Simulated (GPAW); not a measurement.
**Screening of a field by 2H-MoSSe monolayer**

Wanted: the out-of-plane polarisability of 2H-MoSSe monolayer.

Program: GPAW 26.7.0. Level of theory: GPAW, PAW setups; layer in a repeated cell with vacuum, relaxation of atoms and in-plane cell, in the first sound run; inputs show where later runs differ. Results are calculated unless marked as measured.

This is a report of a sequence of runs, with most program output left out.

## Step 1: The starting structure

The cell holds 3 atoms: 1 Se, 1 Mo and 1 S. Its edges and angles: a = 3.250 Å, b = 3.250 Å, c = 21.393 Å, α = 90.0°, β = 90.0°, γ = 120.0°. Vacuum lies along c.

Coordinates:

```cif
data_structure
_symmetry_space_group_name_H-M 'P 1'
_symmetry_Int_Tables_number 1
_cell_length_a 3.2500
_cell_length_b 3.2500
_cell_length_c 21.3931
_cell_angle_alpha 90.000
_cell_angle_beta 90.000
_cell_angle_gamma 120.000
_cell_volume 195.69
loop_
_atom_site_label
_atom_site_type_symbol
_atom_site_fract_x
_atom_site_fract_y
_atom_site_fract_z
_atom_site_occupancy
Se1 Se 0.33333 0.66667 0.42070 1
Mo2 Mo 0.00000 0.00000 0.50523 1
S3 S 0.33333 0.66667 0.57930 1
```

## Step 2: Relaxing the atoms

The atoms are relaxed first, since the surface dipole, and with it the work function, follows the positions of the outer layers.

run.py

```python
import json
import numpy as np
from ase import Atoms
from ase.filters import FrechetCellFilter
from ase.optimize import BFGS
from gpaw import GPAW, PW

slab = Atoms(
    ['Se', 'Mo', 'S'],
    positions=[
        [-0.00000, 1.87639, 9.00000],
        [0.00000, 0.00000, 10.80843],
        [-0.00000, 1.87639, 12.39307]],
    cell=[[3.25, 0.0, 0.0], [-1.625, 2.81458, 0.0], [0.0, 0.0, 21.3931]],
    pbc=[True, True, True])

slab.calc = GPAW(mode=PW(600), xc='PBE', kpts={'size': (12, 12, 1), 'gamma': True},
                 occupations={'name': 'fermi-dirac', 'width': 0.05}, nbands='160%',
                 convergence={'density': 1e-05}, maxiter=200,
                 symmetry={'tolerance': 1e-3}, txt='slab.txt')
result = {}
# The in-plane cell is free; stress needs a cell that repeats along all three vectors
path = []
opt = BFGS(FrechetCellFilter(slab, mask=[1, 1, 0, 0, 0, 1]), maxstep=0.2)
opt.attach(lambda: path.append((slab.get_potential_energy(), slab.positions.tolist(), slab.get_forces().tolist())))
result['relaxed'] = bool(opt.run(fmax=0.02, steps=45))
result['path'] = path
result['cell'] = slab.cell.tolist()
print('in-plane lattice', slab.cell.cellpar().round(4)[[0, 1, 5]])
energy = slab.get_potential_energy()
fermi = slab.calc.get_fermi_level()
v = slab.calc.get_electrostatic_potential().mean((0, 1)) - fermi
n = slab.calc.get_pseudo_density().mean((0, 1))
L = slab.cell[2, 2]
z = np.arange(len(v)) * L / len(v)
low, high = slab.positions[:, 2].min(), slab.positions[:, 2].max()
below, above = np.interp([low - 6.8, high + 6.8], z, v)
slopes = [np.interp(x, z, np.gradient(v, z)) for x in (low - 6.8, high + 6.8)]
eps = np.array([[slab.calc.get_eigenvalues(k, s) for k in range(len(slab.calc.get_ibz_k_points()))]
                for s in range(slab.calc.get_number_of_spins())]) - fermi
top, bottom = eps[eps < 0].max(), eps[eps > 0].min()
dipole = slab.get_dipole_moment()[2]
print(f'energy {energy:.4f} eV, Fermi level {fermi:.4f} eV, dipole {dipole:.5f} e A')
print(f'potential 6.8 A off the faces, from the Fermi level: lower {below:.4f} eV, upper {above:.4f} eV')
print(f'slope of the potential there: lower {slopes[0]:.5f}, upper {slopes[1]:.5f} eV/A')
print(f'nearest levels on the mesh: {top:.4f} and {bottom:.4f} eV')
print('magnetic moment', round(slab.get_magnetic_moment(), 3))
result.update(energy=energy, fermi=fermi, dipole=dipole, below=below, above=above, slopes=slopes, edges=[top, bottom],
              z=z.tolist(), v=v.tolist(), n=n.tolist(), positions=slab.positions.tolist(),
              forces=slab.get_forces(apply_constraint=False).tolist(), moments=slab.get_magnetic_moments().tolist())
json.dump(result, open('result.json', 'w'))
```

Launch:

```sh
$ OMP_NUM_THREADS=1 OPENBLAS_NUM_THREADS=1 python run.py
```

Elapsed: 6.3 min, on 1 thread of Arm Neoverse V1, shared host; peak memory 0.39 GiB.

This step gave:

| Quantity | Value |
| --- | --- |
| dipole along the normal | -0.05083 e·Å |
| levels nearest the Fermi level on the mesh | -0.7972, 0.7488 eV from the Fermi level |

Table of electrostatic potential energy of an electron (without an applied field's), less the Fermi level, planar mean by z:

```tsv
z (Å)	electrostatic potential energy of an electron (without an applied field's), less the Fermi level, planar mean (eV)
0	4.86
1	4.81
2	4.76
3	4.72
4	4.67
5	4.62
6	4.57
7	4.42
8	2.33
9	-20.9
10	-5.87
11	-19.2
12	-11.7
13	-0.451
14	4.95
15	5.15
16	5.11
17	5.06
18	5.02
19	4.97
20	4.92
21	4.88
```

Table of pseudo valence density, planar mean by z:

```tsv
z (Å)	pseudo valence density, planar mean (e/Å³)
5	1.4e-5
6	2.7e-4
7	0.00524
8	0.106
9	0.253
10	0.442
11	1.26
12	0.490
13	0.255
14	0.0139
15	6.2e-4
16	3.2e-5
```

The relaxation lowered the energy of the cell by 0.105 eV (energies extrapolated to zero smearing; the optimiser's log prints free energies). The largest force left on a free atom is 0.0047 eV/Å.

## Step 3: Plane waves, PBE

The work function is the vacuum plateau of the electrostatic potential less the Fermi level; a dipole layer lets the two faces have plateaus of their own.

This step: GPAW, PAW setups; slab in vacuum (GPAW 26.7.0).

The cell differs from the one that the last finished run ended in (c 21.393 → 21.233 Å).

run.py, as its differences from that of step 2:

```diff
@@ -3,4 +3,2 @@
 from ase import Atoms
-from ase.filters import FrechetCellFilter
-from ase.optimize import BFGS
 from gpaw import GPAW, PW
@@ -10,21 +8,14 @@
     positions=[
-        [-0.00000, 1.87639, 9.00000],
-        [0.00000, 0.00000, 10.80843],
-        [-0.00000, 1.87639, 12.39307]],
-    cell=[[3.25, 0.0, 0.0], [-1.625, 2.81458, 0.0], [0.0, 0.0, 21.3931]],
-    pbc=[True, True, True])
+        [-0.00000, 1.87672, 9.00000],
+        [-0.00000, 0.00000, 10.70435],
+        [-0.00000, 1.87672, 12.23266]],
+    cell=[[3.25058, -0.0, 0.0], [-1.62529, 2.81508, 0.0], [0.0, 0.0, 21.2327]],
+    pbc=[True, True, False])
 
-slab.calc = GPAW(mode=PW(600), xc='PBE', kpts={'size': (12, 12, 1), 'gamma': True},
+slab.calc = GPAW(mode=PW(400), xc='PBE', kpts={'size': (12, 12, 1), 'gamma': True},
                  occupations={'name': 'fermi-dirac', 'width': 0.05}, nbands='160%',
                  convergence={'density': 1e-05}, maxiter=200,
+                 poissonsolver={'dipolelayer': 'xy'},
                  symmetry={'tolerance': 1e-3}, txt='slab.txt')
 result = {}
-# The in-plane cell is free; stress needs a cell that repeats along all three vectors
-path = []
-opt = BFGS(FrechetCellFilter(slab, mask=[1, 1, 0, 0, 0, 1]), maxstep=0.2)
-opt.attach(lambda: path.append((slab.get_potential_energy(), slab.positions.tolist(), slab.get_forces().tolist())))
-result['relaxed'] = bool(opt.run(fmax=0.02, steps=45))
-result['path'] = path
-result['cell'] = slab.cell.tolist()
-print('in-plane lattice', slab.cell.cellpar().round(4)[[0, 1, 5]])
 energy = slab.get_potential_energy()
```

Run time: 25 s. Hardware: 1 thread; peak memory 0.2 GiB.

This step gave:

- dipole along the normal: -0.03815 e·Å
- levels nearest the Fermi level on the mesh: -0.7952, 0.7475 eV from the Fermi level
- upper work function: 5.239 eV
- lower work function: 4.483 eV
- upper ionisation energy: 6.034 eV

Electrostatic potential energy of an electron (without an applied field's), less the Fermi level, planar mean against z:

z (Å), electrostatic potential energy of an electron (without an applied field's), less the Fermi level, planar mean (eV) and a bar from the least value:
```
        0        4.9 ##############################
        1        4.5 #############################
        2        4.5 #############################
        3        4.5 #############################
        4        4.5 #############################
        5        4.5 #############################
        6        4.5 #############################
        7        4.3 #############################
        8        1.7 ##########################
        9      -21.8 
       10       -6.9 ################
       11      -16.9 #####
       12      -14.3 ########
       13        0.9 #########################
       14        5.0 ##############################
       15        5.2 ##############################
       16        5.2 ##############################
       17        5.2 ##############################
       18        5.2 ##############################
       19        5.2 ##############################
       20        5.2 ##############################
       21        5.1 ##############################
```

The pseudo valence density, planar mean by z:

```tsv
z (Å)	pseudo valence density, planar mean (e/Å³)
5	1.8e-5
6	3.7e-4
7	0.00720
8	0.135
9	0.259
10	0.471
11	1.06
12	0.463
13	0.210
14	0.0108
15	4.7e-4
16	2.4e-5
```

The layer is gapped, so the Fermi level lies somewhere inside the gap, set by smearing and numerics, and these work functions are no property of the material; the band edges below the vacuum level are. The potential is flat to 3.2e-5 eV/Å where it is read, so the vacuum is wide enough.

## Step 4: Field on

A uniform field along the normal polarises the slab; the atoms stay fixed, so this is the electronic response alone.

run.py, as its differences from that of step 3:

```diff
@@ -4,2 +4,3 @@
 from gpaw import GPAW, PW
+from gpaw.external import ConstantElectricField
 
@@ -18,2 +19,3 @@
                  poissonsolver={'dipolelayer': 'xy'},
+                 external=ConstantElectricField(-0.2, [0, 0, 1]),
                  symmetry={'tolerance': 1e-3}, txt='slab.txt')
```

Wall time 83 s (1 thread); peak memory 0.34 GiB.

This step gave:

* dipole along the normal: -0.09219 e·Å
* levels nearest the Fermi level on the mesh: -0.7998, 0.7519 eV from the Fermi level
* potential below the slab, the applied field's own ramp left out: 3.940 eV from the Fermi level
* potential above the slab, the applied field's own ramp left out: 5.763 eV from the Fermi level

The electrostatic potential energy of an electron (without an applied field's), less the Fermi level, planar mean by z:

z (Å), electrostatic potential energy of an electron (without an applied field's), less the Fermi level, planar mean (eV) and a bar from the least value:
```
      0.0        4.9 #############################
      0.5        3.9 ############################
      1.0        3.9 ############################
      1.5        3.9 ############################
      2.0        3.9 ############################
      2.5        3.9 ############################
      3.0        3.9 ############################
      3.5        3.9 ############################
      4.0        3.9 ############################
      4.5        3.9 ############################
      5.0        3.9 ############################
      5.5        3.9 ############################
      6.0        3.9 ############################
      6.5        3.9 ############################
      7.0        3.8 ############################
      7.5        3.3 ###########################
      8.0        1.2 #########################
      8.5       -7.6 ################
      9.0      -22.1 
      9.5       -9.3 ##############
     10.0       -7.0 ################
     10.5      -19.4 ###
     11.0      -16.9 ######
     11.5       -6.4 #################
     12.0      -14.0 #########
     12.5      -11.5 ###########
     13.0        1.3 #########################
     13.5        4.8 #############################
     14.0        5.6 ##############################
     14.5        5.7 ##############################
     15.0        5.8 ##############################
     15.5        5.8 ##############################
     16.0        5.8 ##############################
     16.5        5.8 ##############################
     17.0        5.8 ##############################
     17.5        5.8 ##############################
     18.0        5.8 ##############################
     18.5        5.8 ##############################
     19.0        5.8 ##############################
     19.5        5.8 ##############################
     20.0        5.8 ##############################
     20.5        5.8 ##############################
     21.0        5.4 ##############################
```

The dipole is now -0.0922 e Å, against -0.038 in the run without a field.

## Step 5: Field on

run.py, as its differences from that of step 4:

```diff
@@ -19,3 +19,3 @@
                  poissonsolver={'dipolelayer': 'xy'},
-                 external=ConstantElectricField(-0.2, [0, 0, 1]),
+                 external=ConstantElectricField(-0.1, [0, 0, 1]),
                  symmetry={'tolerance': 1e-3}, txt='slab.txt')
```

It took 83 s on 1 thread; peak memory 0.34 GiB.

This step gave:

```
dipole along the normal                                         : -0.06522 e·Å
levels nearest the Fermi level on the mesh                      : -0.8005, 0.7499 eV from the Fermi level
potential below the slab, the applied field's own ramp left out : 4.211 eV from the Fermi level
potential above the slab, the applied field's own ramp left out : 5.501 eV from the Fermi level
```

Electrostatic potential energy of an electron (without an applied field's), less the Fermi level, planar mean against z:

```tsv
z (Å)	electrostatic potential energy of an electron (without an applied field's), less the Fermi level, planar mean (eV)
0.0	4.86
0.5	4.21
1.0	4.21
1.5	4.21
2.0	4.21
2.5	4.21
3.0	4.21
3.5	4.21
4.0	4.21
4.5	4.21
5.0	4.21
5.5	4.21
6.0	4.20
6.5	4.18
7.0	4.08
7.5	3.60
8.0	1.43
8.5	-7.44
9.0	-21.9
9.5	-9.17
10.0	-6.99
10.5	-19.3
11.0	-16.9
11.5	-6.47
12.0	-14.1
12.5	-11.7
13.0	1.12
13.5	4.57
14.0	5.30
14.5	5.46
15.0	5.49
15.5	5.50
16.0	5.50
16.5	5.50
17.0	5.50
17.5	5.50
18.0	5.50
18.5	5.50
19.0	5.50
19.5	5.50
20.0	5.50
20.5	5.50
21.0	5.27
```

The dipole is now -0.0652 e Å, against -0.038 in the run without a field.

## Step 6: In a field

run.py, as its differences from that of step 5:

```diff
@@ -19,3 +19,3 @@
                  poissonsolver={'dipolelayer': 'xy'},
-                 external=ConstantElectricField(-0.1, [0, 0, 1]),
+                 external=ConstantElectricField(-0.05, [0, 0, 1]),
                  symmetry={'tolerance': 1e-3}, txt='slab.txt')
```

Wall time 83 s (1 thread); peak memory 0.34 GiB.

The electrostatic potential energy of an electron (without an applied field's), less the Fermi level, planar mean by z:

```tsv
z (Å)	electrostatic potential energy of an electron (without an applied field's), less the Fermi level, planar mean (eV)
0.0	4.86
0.5	4.35
1.0	4.35
1.5	4.35
2.0	4.35
2.5	4.35
3.0	4.35
3.5	4.35
4.0	4.35
4.5	4.35
5.0	4.35
5.5	4.34
6.0	4.34
6.5	4.32
7.0	4.21
7.5	3.73
8.0	1.55
8.5	-7.34
9.0	-21.9
9.5	-9.11
10.0	-6.96
10.5	-19.3
11.0	-16.9
11.5	-6.52
12.0	-14.2
12.5	-11.8
13.0	1.01
13.5	4.44
14.0	5.18
14.5	5.33
15.0	5.36
15.5	5.37
16.0	5.37
16.5	5.37
17.0	5.37
17.5	5.37
18.0	5.37
18.5	5.37
19.0	5.37
19.5	5.37
20.0	5.37
20.5	5.37
21.0	5.19
```

## Step 7: Field on

run.py, as its differences from that of step 6:

```diff
@@ -19,3 +19,3 @@
                  poissonsolver={'dipolelayer': 'xy'},
-                 external=ConstantElectricField(-0.05, [0, 0, 1]),
+                 external=ConstantElectricField(0.05, [0, 0, 1]),
                  symmetry={'tolerance': 1e-3}, txt='slab.txt')
```

Run time: 83 s. Hardware: 1 thread; peak memory 0.34 GiB.

## Step 8: In a field

run.py, as its differences from that of step 7:

```diff
@@ -19,3 +19,3 @@
                  poissonsolver={'dipolelayer': 'xy'},
-                 external=ConstantElectricField(0.05, [0, 0, 1]),
+                 external=ConstantElectricField(0.1, [0, 0, 1]),
                  symmetry={'tolerance': 1e-3}, txt='slab.txt')
```

The job ended after 83 s (1 thread; peak memory 0.34 GiB).

The electrostatic potential energy of an electron (without an applied field's), less the Fermi level, planar mean by z:

z (Å), electrostatic potential energy of an electron (without an applied field's), less the Fermi level, planar mean (eV) and a bar from the least value:
```
      0.0        4.9 ##############################
      0.5        4.8 ##############################
      1.0        4.8 ##############################
      1.5        4.8 ##############################
      2.0        4.8 ##############################
      2.5        4.8 ##############################
      3.0        4.8 ##############################
      3.5        4.8 ##############################
      4.0        4.8 ##############################
      4.5        4.8 ##############################
      5.0        4.8 ##############################
      5.5        4.8 ##############################
      6.0        4.7 ##############################
      6.5        4.7 ##############################
      7.0        4.6 ##############################
      7.5        4.1 #############################
      8.0        1.9 ###########################
      8.5       -7.0 ################
      9.0      -21.6 
      9.5       -9.0 ##############
     10.0       -6.9 #################
     10.5      -19.3 ###
     11.0      -17.0 #####
     11.5       -6.6 #################
     12.0      -14.4 ########
     12.5      -12.1 ###########
     13.0        0.7 #########################
     13.5        4.1 #############################
     14.0        4.8 ##############################
     14.5        4.9 ##############################
     15.0        5.0 ##############################
     15.5        5.0 ##############################
     16.0        5.0 ##############################
     16.5        5.0 ##############################
     17.0        5.0 ##############################
     17.5        5.0 ##############################
     18.0        5.0 ##############################
     18.5        5.0 ##############################
     19.0        5.0 ##############################
     19.5        5.0 ##############################
     20.0        5.0 ##############################
     20.5        5.0 ##############################
     21.0        4.9 ##############################
```

The dipole is now -0.0113 e Å, against -0.038 in the run without a field.

## Step 9: Field on

run.py, as its differences from that of step 8:

```diff
@@ -19,3 +19,3 @@
                  poissonsolver={'dipolelayer': 'xy'},
-                 external=ConstantElectricField(0.1, [0, 0, 1]),
+                 external=ConstantElectricField(0.2, [0, 0, 1]),
                  symmetry={'tolerance': 1e-3}, txt='slab.txt')
```

The job ended after 83 s (1 thread; peak memory 0.34 GiB).

The electrostatic potential energy of an electron (without an applied field's), less the Fermi level, planar mean by z:

```tsv
z (Å)	electrostatic potential energy of an electron (without an applied field's), less the Fermi level, planar mean (eV)
0	4.87
1	5.03
2	5.03
3	5.03
4	5.03
5	5.03
6	5.02
7	4.87
8	2.14
9	-21.5
10	-6.82
11	-17.0
12	-14.5
13	0.462
14	4.54
15	4.71
16	4.72
17	4.72
18	4.72
19	4.72
20	4.72
21	4.77
```

The dipole is now 0.0157 e Å, against -0.038 in the run without a field.

(Part 1 of 2 ends here.)

[Logs are printed without paths, hosts, clocks, repeated set-up lines and the standing remarks that a program may print on its own settings, such as how far it seeks lower states.]

[Hosts, paths, dates, database ids (printed as entryN), source tags and the programs' standing remarks are cut or masked in the printed files.]
